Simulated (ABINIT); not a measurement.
Computed results, one entry a study.

```json
{"subject": "AlBiTeSe2 (P4/mmm): zone-centre phonons", "lattice_ang": [[4.76, 0.0, 0.0], [0.0, 4.76, 0.0], [0.0, 0.0, 5.3863]], "atoms": [["Bi", 0.0, 0.0, 0.0], ["Al", 0.5, 0.5, 0.5], ["Se", 0.5, 0.0, 0.5], ["Se", 0.0, 0.5, 0.5], ["Te", 0.5, 0.5, 0.0]], "method": "DFT LDA, scalar-relativistic, plane waves, HGH norm-conserving pseudopotentials", "program": "ABINIT 10.8.3", "settings_of_one_run": "cutoff 20 Ha, 6×6×4 k-mesh, nonlocal form spherical harmonics, Gaussian occupations, smearing width 0.01 Ha, q point (0, 0, 0), tolvrs 1.00e-10", "notes": "The structure was built from a prototype and need not be the compound’s stable phase. The program’s warnings: Pseudopotential file pspxc: 1, not equal TO input ixc: 7 \n. These are harmonic frequencies at zero temperature: anharmonic shifts and linewidths and thermal expansion are left out. Spin-orbit coupling is left out, which can matter for the heavy elements here. The HGH files keep few electrons and have no core correction, which is cheap but rough for Bi. In a metal the frequencies hang on the k mesh and the smearing, most of all near Kohn anomalies. A run on a mesh of wavevectors was begun and cut off at its time limit; it is not shown, and nothing is said of wavevectors that it left out.", "results": {"space_group_after_relaxation": "P4/mmm", "volume_per_atom": "24.4 Å³", "highest_optical_zone_centre_mode_no_lo_to_term": "363.2 cm⁻¹", "lowest_optical_zone_centre_mode": "-93.3 cm⁻¹", "imaginary_optical_modes_at_the_zone_centre_no_q_mesh_in_this_session": "yes"}}
```

Wall times in the study that this comes from, which may hold more runs than are used here (ABINIT, LDA, AlBiTeSe2, 5 atoms), on shared hosts:

| run | k-mesh | cutoff | hardware | wall time |
| --- | --- | --- | --- | --- |
| single point | 4×4×4 | 20 Ha | 4 MPI ranks of Arm Neoverse V1 | 13 s |
| relax cell and atoms | 4×4×4 | 21 Ha | 4 MPI ranks of Arm Neoverse V1 | 2 min |
| relax cell and atoms | 6×6×4 | 26 Ha | 4 MPI ranks of Arm Neoverse V1 | 3.8 min |
| single point | 6×6×4 | 20 Ha | 4 MPI ranks of Arm Neoverse V1 | 27 s |
| zone-centre linear response | 6×6×4 | 20 Ha | 4 MPI ranks of Arm Neoverse V1 | 4.7 min |
| zone-centre analysis | 6×6×4 | 20 Ha | 1 thread of Arm Neoverse V1 | 0.49 s |

Each time is that of one step. Some steps read the files of earlier runs, which need not all be listed here.

[Host names and launcher messages were left out of these logs when they were recorded.]

[Logs are printed without paths, hosts, clocks, repeated set-up lines and the standing remarks that a program may print on its own settings, such as how far it seeks lower states.]

[Hosts, paths, dates, database ids (printed as entryN), source tags and the programs' standing remarks are cut or masked in the printed files.]
